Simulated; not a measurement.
# AlN (honeycomb bilayer): band edges against the vacuum level

Wanted: ionisation potential and electron affinity of AlN (honeycomb bilayer) from density functionals and G0W0.

Main program and level: unnamed code; density functionals and G0W0, plane waves, PAW, Coulomb interaction cut off across the vacuum.

### 1. Starting point

The cell holds 4 atoms: 2 Al and 2 N. Cell: a = 3.133 Å, b = 3.133 Å, c = 28.700 Å, α = 90.0°, β = 90.0°, γ = 120.0°. Regions: layer 1 (AlN-hc), 2 atoms (1 Al and 1 N); layer 2 (AlN-hc), 2 atoms (1 Al and 1 N). Vacuum lies along c.

The structure was relaxed with PBE-D3(BJ). The runs that relaxed it are not among those shown. The Coulomb interaction is cut off across the vacuum.

### 2. PBE, 9×9×1 mesh

The cheap functional maps the bands first; the places of the edges decide which points the dearer methods must see.

This step: DFT, PBE, plane waves, PAW; PAW set soft_1.

input.yaml reads:

```yaml
crystal:
  lattice:
    - [3.1334358413, 0.0, 0.0]
    - [-1.5667179207, 2.7136350397, 0.0]
    - [0.0, 0.0, 28.7]
  atoms:
    - { symbol: Al, position: [0.3333333333, 0.6666666667, 0.4535236437] }
    - { symbol: "N", position: [0.6666666667, 0.3333333333, 0.4522957328] }
    - { symbol: Al, position: [0.6666666667, 0.3333333333, 0.5449630807] }
    - { symbol: "N", position: [0.0, 0.0, 0.5477042672] }
  periodic: [true, true, false]
kpoints:
  mp_grid: { grid: [9, 9, 1] }
  band_path:
    path:
      - [0, 0, 0]
      - [0.5, 0, 0]
      - [0.3333333333333, 0.3333333333333, 0]
      - [0, 0, 0]
    npoints: 10
hamiltonian:
  xc: pbe
  pseudopotentials: { kind: paw, paw: { folder: soft_1 } }
scf:
  occupations: { method: fermi_dirac, width: 0.02 }
  n_extra_bands: 5
output:
  eigenvalues: true
  write_density: true
  write_potential: true
  elf: true
  volumetric_format: npy
```

On the command line:

```
$ dft run input.yaml --threads 4 --pin off --max-ram 17510MiB --backend cpu --events-out ev --progress --plain --runs-dir out
```

Numbers of over 12 decimals in the logs are rounded to 6 here.

Log:

```text
scf.n_extra_bands = 5 over 8 filled bands (N_el = 16.0): the run solves 13 bands
Engine: dft, aarch64-unknown-linux-gnu
Pseudopotentials: kind: paw
Pseudopotential: Al, paw, valence charge 3, recommended cutoff 420 eV (normal), soft_1/Al.paw
Pseudopotential: N, paw, valence charge 5, recommended cutoff 420 eV (normal), soft_1/N.paw
Functional definition: PBE
  parameter kappa = 0.804
  parameter beta = 0.066725
  exchange = pbe_x(kappa = kappa, mu = beta*pi^2/3)
  correlation = pbe_c(beta = beta)
Crystal: 4 atoms, lattice volume = 244.036 Å³
Basis set: ecut = 420 eV, 4727 PW (Γ)
Bands: 13, of which v1, the nominal top of the filled ones, is band 8 counted from 1 (7 counted from 0)
Symmetry: 6 space group operations
Space group: P3m1 (ITA 156), of the structure as read, at distance tolerance 6.2e-5 Å
k-points: 12 of 81 (time reversal used)
Non-local potential: Al, projectors of the file, l = 0: 2, l = 1: 2, l = 2: 1
Non-local potential: N, projectors of the file, l = 0: 2, l = 1: 2, l = 2: 1
PAW form: soft (Blöchl's): semilocal exchange-correlation on the pseudo side does not see the compensation charge
PAW one-centre angular grid: Al, 110 points (default); XC on 64 Gauss nodes
PAW one-centre angular grid: N, 110 points (default); XC on 64 Gauss nodes
Initial density: superposition of atomic densities (neutral atoms: chi_scale 0, normalization atom)
Initial wavefunctions: pseudopotential atomic-orbital guess
Functional: x = pbe(κ = 0.804, μ = 0.219515), c = pbe(β = 0.066725)
SCF iter   1: F=—  HF=-1853.142205 eV  |F-HF|=—  |Δ(HF+E_count)|=         —  Δρ=8.18e-2  dr2=2.16e1  ethr=3.10e-3  ⟨swp⟩=12.4  Hψ=1672  notcnv=0
preconditioner: auto → none  [insulator: Δε(μ)=5.202 eV  Ē_g=14.147 eV  σ=0.020 eV  W_gap=1.00  n_scr=14 (ndim 8)  ℏωp=9.5 eV  f_vac=0.719  D(μ)=0.00/eV (n_scr^D=0)  ε∞_Penn≈1.5]
SCF iter   2: F=—  HF=-1848.051117 eV  |F-HF|=—  |Δ(HF+E_count)|=    5.09e0  Δρ=5.31e-2  dr2=5.38e0  ethr=3.10e-3  ⟨swp⟩=5.9  Hψ=682  notcnv=0  defer=12
SCF iter   3: F=—  HF=-1846.706156 eV  |F-HF|=—  |Δ(HF+E_count)|=    1.34e0  Δρ=1.30e-2  dr2=5.07e-1  ethr=3.10e-3  ⟨swp⟩=4.2  Hψ=487  notcnv=0  defer=12
SCF iter   4: F=—  HF=-1846.717031 eV  |F-HF|=—  |Δ(HF+E_count)|=   1.09e-2  Δρ=8.38e-3  dr2=6.67e-1  ethr=3.10e-3  ⟨swp⟩=4.7  Hψ=418  notcnv=0  defer=12
SCF iter   5: F=—  HF=-1846.620390 eV  |F-HF|=—  |Δ(HF+E_count)|=   9.66e-2  Δρ=2.43e-3  dr2=1.14e-1  ethr=3.10e-3  ⟨swp⟩=2.1  Hψ=289  notcnv=0  defer=12
SCF iter   6: F=—  HF=-1846.601084 eV  |F-HF|=—  |Δ(HF+E_count)|=   1.93e-2  Δρ=1.00e-3  dr2=1.75e-2  ethr=7.14e-4  ⟨swp⟩=3.9  Hψ=304  notcnv=0  defer=12
SCF iter   7: F=—  HF=-1846.598512 eV  |F-HF|=—  |Δ(HF+E_count)|=   2.57e-3  Δρ=4.16e-4  dr2=1.37e-3  ethr=1.09e-4  ⟨swp⟩=4.0  Hψ=418  notcnv=0  defer=12
SCF iter   8: F=—  HF=-1846.598255 eV  |F-HF|=—  |Δ(HF+E_count)|=   2.57e-4  Δρ=1.73e-4  dr2=2.42e-4  ethr=8.58e-6  ⟨swp⟩=3.2  Hψ=308  notcnv=0  defer=12
SCF iter   9: F=—  HF=-1846.598209 eV  |F-HF|=—  |Δ(HF+E_count)|=   4.66e-5  Δρ=3.89e-5  dr2=5.49e-6  ethr=1.51e-6  ⟨swp⟩=2.7  Hψ=252  notcnv=0  defer=12
SCF iter  10: F=—  HF=-1846.598214 eV  |F-HF|=—  |Δ(HF+E_count)|=   5.35e-6  Δρ=1.07e-5  dr2=1.30e-7  ethr=3.43e-8  ⟨swp⟩=2.6  Hψ=283  notcnv=0  defer=12
SCF iter  11: F=-1846.598214 eV  HF=-1846.598214 eV  |F-HF|=2.13e-8  |Δ(HF+E_count)|=   8.32e-8  Δρ=3.51e-6  dr2=3.19e-8  ethr=6.25e-10  ⟨swp⟩=13.9  Hψ=1210  notcnv=0
SCF 1 converged in 11 iterations: F = -1846.598214 eV  dr2 = 3.19e-8
[...]
NSCF: frozen V_eff on 31 k-points
WARN: The output density's exchange-correlation potential varies sharply where the density is thin. Do not read a vacuum level from v_tot or v_xc, or from such a field of the output density. On a cell that repeats whose density bears no net charge and no dipole along the vacuum's axis use v_es (v_loc + v_h of the components); under efield.dipole_correction with no amplitude use v_es + v_field, which holds any externa [...]
SCF converged after 11 iterations
Free energy (F): -1846.598214 eV
Harris-Foulkes:  -1846.598214 eV  (|F-HF|=2.13e-8)
Internal energy: -1846.598214 eV  (E = F + TS)
E sigma→0 (E₀):  -1846.598214 eV
Fermi energy:    -3.998282 eV
--- Per-component energies (eV) ---
  E_band       = -166.769398
  E_kinetic    = 307.756211
  E_local      = -15529.551223  (includes V_loc(G=0)·N_el)
  E_nonlocal   = 90.103318
  E_hartree    = 7611.764498
  E_xc         = -195.575351
  E_vxc        = -210.431414  (∫ρ·V_xc dr)
  E_paw        = -1195.720373  (= ΣΔE_a)
  E_vpaw       = -48.177731  (= ΣTr[D̂ρ^β])
  E_aug_tail   = 0.001742  (compensation charges beyond the density's cutoff)
  E_ewald      = 7064.622965
  E_smearing   = -0.000000  (= −TS)
  E_closure    = -0.000000  (closes the sum)
  Σ components = -1846.598214   (vs F -1846.598214, Δ=0.00e0)
--- Band table (eV; the first three rows and the last of 12) ---
  k-point 0: bands = [... 4 lower, -6.7531, -6.4758, -5.9961, -5.9961, -2.6946, -0.9546 (-0.9574°), -0.2196, 0.3667, ... 1 higher]
  k-point 1: bands = [... 4 lower, -6.8578, -6.6672, -6.1877, -6.0873, -2.2065 (-2.2065°), -0.7133 (-0.7156°), 0.0368, 0.6025, ... 1 higher]
  k-point 2: bands = [... 4 lower, -7.7167, -7.1060, -6.3058, -5.8699, -1.2987 (-1.2987°), -0.1951 (-0.1955°), 0.6375, 1.0303, ... 1 higher]
  k-point 11: bands = [... 4 lower, -9.2715, -8.8077, -6.2681, -5.3487, -0.6420, 1.4498, 1.7829, 2.7757, ... 1 higher]
  ° read free of the cell's end (the report's vacuum.weakly_bound_levels)
```

Run time: 3.3 s. Hardware: 4 threads of Arm Neoverse V1, shared host; peak memory 0.42 GiB; 12 s of CPU time.

In the SCF lines HF is the Harris–Foulkes energy and dr2 the Hartree energy of the density residual, in eV; the loop may stop once dr2 is under the threshold and the program's other checks hold. Hψ counts applications of the Hamiltonian.

Numbers from this step:

```
filled bands                    : 8
gap                             : 2.641 eV
valence top at                  : k = (0.267, 0.267, 0.000)
conduction bottom at            : Γ
least direct gap                : 3.302 eV
cell height                     : 28.70 Å
thickness between outer atoms   : 2.738 Å
ionisation potential (top face) : 5.808 eV
electron affinity (top face)    : 3.168 eV
```

The gap is indirect, with the least direct gap 0.66 eV higher.

The planar mean of the electrostatic potential energy by height above the sheet's middle:

height above the sheet's middle (Å), planar mean of the electrostatic potential energy (eV) and a bar from the least value:
```
     -8.0       -0.5 ############################
     -7.5       -0.5 ############################
     -7.0       -0.5 ############################
     -6.5       -0.5 ############################
     -6.0       -0.5 ############################
     -5.5       -0.5 ############################
     -5.0       -0.5 ############################
     -4.5       -0.5 ############################
     -4.0       -0.5 ############################
     -3.5       -0.6 ############################
     -3.0       -0.9 ###########################
     -2.5       -2.4 ########################
     -2.0       -8.2 #############
     -1.5      -14.5 
     -1.0      -12.6 ####
     -0.5       -5.5 ##################
      0.0       -2.7 ########################
      0.5       -5.5 ##################
      1.0      -11.9 #####
      1.5      -13.9 #
      2.0       -7.0 ###############
      2.5       -1.3 ###########################
      3.0        0.1 #############################
      3.5        0.4 ##############################
      4.0        0.4 ##############################
      4.5        0.5 ##############################
      5.0        0.5 ##############################
      5.5        0.5 ##############################
      6.0        0.5 ##############################
      6.5        0.5 ##############################
      7.0        0.5 ##############################
      7.5        0.5 ##############################
      8.0        0.5 ##############################
```

### 3. HSE06, 6×6×1 mesh

The screened hybrid is the usual rung above semilocal functionals: a quarter of exact exchange, cut off beyond a few ångström.

This step: DFT, HSE06, plane waves, PAW; PAW set soft_1.

input.yaml reads:

```yaml
crystal:
  lattice:
    - [3.1334358413, 0.0, 0.0]
    - [-1.5667179207, 2.7136350397, 0.0]
    - [0.0, 0.0, 28.7]
  atoms:
    - { symbol: Al, position: [0.3333333333, 0.6666666667, 0.4535236437] }
    - { symbol: "N", position: [0.6666666667, 0.3333333333, 0.4522957328] }
    - { symbol: Al, position: [0.6666666667, 0.3333333333, 0.5449630807] }
    - { symbol: "N", position: [0.0, 0.0, 0.5477042672] }
  periodic: [true, true, false]
kpoints:
  mp_grid: { grid: [6, 6, 1] }
  band_path:
    path:
      - [0.0, 0.0, 0.0]
      - [0.5, 0.0, 0.0]
      - [0.3333333333, 0.3333333333, 0.0]
      - [0.2666666667, 0.2666666667, 0.0]
    npoints: 1
hamiltonian:
  xc: hse06
  pseudopotentials: { kind: paw, paw: { folder: soft_1 } }
scf:
  occupations: { method: fixed }
  n_extra_bands: 5
output:
  eigenvalues: true
```

Log:

```text
[...]
davidson cushion auto → on  (no smearing: the cushion is to keep the highest requested band from converging to the state above it; pin scf.eigensolver.cushion to override)
Crystal: 4 atoms, lattice volume = 244.036 Å³
Basis set: ecut = 420 eV, 4727 PW (Γ)
Bands: 13, of which v1, the nominal top of the filled ones, is band 8 counted from 1 (7 counted from 0)
[... 1 set-up line left out ...]
[...]
k-points: 7 of 36 (time reversal used)
[...]
SCF iter   1: F=—  HF=-1853.120270 eV  |F-HF|=—  |Δ(HF+E_count)|=         —  Δρ=8.24e-2  dr2=2.20e1  ethr=1.00e-1  ⟨swp⟩=4.4  Hψ=354  notcnv=0
[...]
SCF iter   7: F=-1846.584528 eV  HF=-1846.584798 eV  |F-HF|=2.70e-4  |Δ(HF+E_count)|=   6.23e-3  Δρ=3.09e-4  dr2=3.67e-4  ethr=1.83e-4  ⟨swp⟩=4.4  Hψ=269  notcnv=0  defer=3
SCF 1 stopped early in 7 iterations: F = -1846.584528 eV  dr2 = 3.67e-4
[...]
NSCF: frozen V_eff on 4 k-points
hybrid SCF converged: 2 outer / 9 inner (+7 warm-up), last move |dexx| = 6.56e-8 eV, tail = 1.55e-7 eV
Stability not checked: this state was not tested for a lower state beside it, because the functional holds exact exchange (a hybrid, or Hartree-Fock), whose exchange loop this test does not read (fock_operator; see scf.lower_state_search)
Free energy (F): -1847.324514 eV
Frozen-core exchange: fock
[...]
Internal energy: -1847.324514 eV  (E = F + TS)
E sigma→0 (E₀):  -1847.324514 eV
Fermi energy:    -6.076202 eV
[...]
--- Band table (eV; the first three rows and the last of 7) ---
  k-point 0: bands = [... 4 lower, -7.6547, -7.2250, -6.8030, -6.8030, -2.3114, -0.7249, -0.0655, 0.5120, ... 1 higher]
  k-point 1: bands = [... 4 lower, -8.0850, -7.8934, -7.0131, -6.7878, -1.4076, -0.1519, 0.4521, 1.0682, ... 1 higher]
  k-point 2: bands = [... 4 lower, -8.4721, -8.3215, -7.3966, -6.2689, -0.1676, 0.2768, 1.3905, 1.9902, ... 1 higher]
  k-point 6: bands = [... 4 lower, -10.3129, -9.8458, -7.0582, -6.0762, -0.1113, 2.1032, 2.4441, 3.2445, ... 1 higher]
  the weakly bound empty levels are not read free of the cell's end (exact_exchange)
```

It took 40 s on 4 threads; peak memory 1 GiB; 2.6 min of CPU time.

Numbers from this step:

```yaml
gap: 3.744 eV
valence_top_at: k = (0.267, 0.267, 0.000)
conduction_bottom_at: Γ
least_direct_gap: 4.492 eV
cell_height: 28.70 Å
thickness_between_outer_atoms: 2.738 Å
ionisation_potential_top_face: 6.586 eV
electron_affinity_top_face: 2.843 eV
exact_exchange_fraction: 0.25
```

The gap stands +1.10 eV against PBE.

### 4. G0W0@PBE, 153 bands, 6×6×1 mesh

G0W0 replaces the xc potential by the self-energy, built once from these orbitals. Only a window of levels is corrected, while the sums run over the empty bands that the input names. This step takes PAW set soft_1 files.

This step: G0W0 on PBE, plane waves, PAW; PAW set soft_1.

Changes to input.yaml since step 3:

```diff
@@ -13,11 +13,4 @@
   mp_grid: { grid: [6, 6, 1] }
-  band_path:
-    path:
-      - [0.0, 0.0, 0.0]
-      - [0.5, 0.0, 0.0]
-      - [0.3333333333, 0.3333333333, 0.0]
-      - [0.2666666667, 0.2666666667, 0.0]
-    npoints: 1
 hamiltonian:
-  xc: hse06
+  xc: pbe
   pseudopotentials: { kind: paw, paw: { folder: soft_1 } }
@@ -25,4 +18,7 @@
   occupations: { method: fixed }
-  n_extra_bands: 5
-output:
-  eigenvalues: true
+gw:
+  n_empty_bands: 145
+  ecut_chi: 41
+  qp_bands: [v2, c2]
+  qp_kpoints: band_edges
+  screening: { model: contour_deformation }
```

Log:

```text
[...]
Crystal: 4 atoms, lattice volume = 244.036 Å³
Basis set: ecut = 420 eV, 4727 PW (Γ)
Bands: 12, of which v1, the nominal top of the filled ones, is band 8 counted from 1 (7 counted from 0)
[... 1 set-up line left out ...]
[...]
k-points: 7 of 36 (time reversal used)
[...]
1    10     -0.4563    -4.2258    -2.0131    -7.1007  0.8498     0.4170     0.4055  root
[...]
6     7     -6.2670   -19.6152     3.1330   -15.7219  0.7668    -7.0375    -7.0272  root
     6     8     -5.3472   -19.5987     3.1838   -15.7024  0.7604    -6.0695    -6.0597  root
     6     9     -0.6412    -5.5650    -3.4525   -10.1597  0.8075     0.5219     0.5010  root
     6    10      1.4506    -5.1728    -3.5861    -9.9545  0.8020     2.6758     2.6463  root
[key lines of the parts left out:]
SCF converged after 11 iterations
Free energy (F): -1846.596737 eV
Fermi energy:    -5.347201 eV
```

It took 19 s on 4 threads; peak memory 1 GiB.

Numbers from this step:

- bands summed: 153
- plane waves in the screening matrix: 155
- G0W0 gap on the mesh: 4.252 eV
- k of the valence top: 0.3333, 0.3333, 0
- k of the conduction bottom: 0, 0, 0
- starting gap on the mesh: 2.653 eV
- least direct G0W0 gap on the computed points: 4.815 eV

The gap on the mesh goes from 2.65 eV to 4.25 eV, a correction of +1.60 eV. Between the two edge states, bare exchange in place of the xc potential would open the gap by 7.39 eV, and correlation takes back 5.79 eV.

### 5. G0W0@PBE, 367 bands, 6×6×1 mesh

Another rung: the empty bands reach about as high as the screening cutoff, so the two stay in balance.

Changes to input.yaml since step 4:

```diff
@@ -18,5 +18,6 @@
   occupations: { method: fixed }
+  convergence: { dr2_threshold: 1.0e-10 }
 gw:
-  n_empty_bands: 145
-  ecut_chi: 41
+  n_empty_bands: 359
+  ecut_chi: 75.0
   qp_bands: [v2, c2]
```

Log:

```text
[...]
Crystal: 4 atoms, lattice volume = 244.036 Å³
Basis set: ecut = 420 eV, 4727 PW (Γ)
Bands: 12, of which v1, the nominal top of the filled ones, is band 8 counted from 1 (7 counted from 0)
[... 1 set-up line left out ...]
[...]
k-points: 7 of 36 (time reversal used)
[...]
1    10     -0.4563    -4.2258    -2.0979    -7.1006  0.8476     0.3294     0.3207  root
[...]
6     7     -6.2670   -19.6152     2.8695   -15.7219  0.7606    -7.3097    -7.2907  root
     6     8     -5.3471   -19.5987     2.9290   -15.7024  0.7535    -6.3329    -6.3144  root
     6     9     -0.6411    -5.5649    -3.6214   -10.1597  0.8054     0.3468     0.3322  root
     6    10      1.4507    -5.1728    -3.7559    -9.9545  0.8001     2.4981     2.4764  root
[key lines of the parts left out:]
SCF converged after 15 iterations
Free energy (F): -1846.596737 eV
Fermi energy:    -5.347145 eV
```

Elapsed: 1.7 min, on 4 threads; peak memory 2.7 GiB.

Numbers from this step:

```yaml
bands_summed: 367
plane_waves_in_the_screening_matrix: 353
g0w0_gap_on_the_mesh: 4.481 eV
k_of_the_valence_top: 0.3333, 0.3333, 0
k_of_the_conduction_bottom: 0, 0, 0
starting_gap_on_the_mesh: 2.653 eV
least_direct_g0w0_gap_on_the_computed_points: 5.073 eV
```

Against the run with 6×6×1 mesh, 145 empty bands, screening to 41 eV, PAW set soft_1 files, the gap moves by +0.23 eV.

### 6. Edges on one scale

Energies in eV below the vacuum level of the top face. Times are wall times on 4 threads of Arm Neoverse V1, shared host, good to a factor of about two.

```
              level   mesh  ionisation potential  electron affinity  difference     time
                PBE  9×9×1                  5.81               3.17        2.64    3.3 s
              HSE06  6×6×1                  6.59               2.84        3.74     40 s
G0W0@PBE, 153 bands  6×6×1                  6.53               2.28        4.25     19 s
G0W0@PBE, 367 bands  6×6×1                  6.79               2.31        4.48  1.7 min
```

### 7. What came out

```
PBE                                           : IP 5.81 eV, EA 3.17 eV
HSE06                                         : IP 6.59 eV, EA 2.84 eV
G0W0@PBE, 367 bands (short of the band limit) : IP 6.79 eV, EA 2.31 eV
estimated G0W0 limit                          : IP 6.97 eV, EA 2.33 eV
known limits                                  : not at the basis limit; coarse mesh for a sheet
```

From 153 to 367 bands the ionisation potential grows by +0.25 eV while the gap changes by +0.23 eV. A line in one over the bands estimates limits of 6.97 eV and 2.33 eV. The sheet has a dipole: the vacuum levels of its two faces differ (by 0.95 eV in one of the runs), so the bottom face's values shift. Absolute G0W0 levels, the valence edge above all, usually converge more slowly with bands than the gap, and all values hold for this one mesh. The mesh in the plane is coarse for a sheet; gap and any exciton binding can still move on denser ones.

[Paths, hosts, dates, memory and timing lines, banners, echoed tables and standing remarks are left out of the program output.]

[Logs are printed without paths, hosts, clocks, repeated set-up lines and the standing remarks that a program may print on its own settings, such as how far it seeks lower states.]

[Runs of the session that timed out or met a known fault of the program may be left out.]

[Cells called generated may have been cut or substituted from an entry of the Crystallography Open Database or the Materials Project.]

[Hosts, paths, dates, database ids (printed as entryN), source tags and the programs' standing remarks are cut or masked in the printed files.]
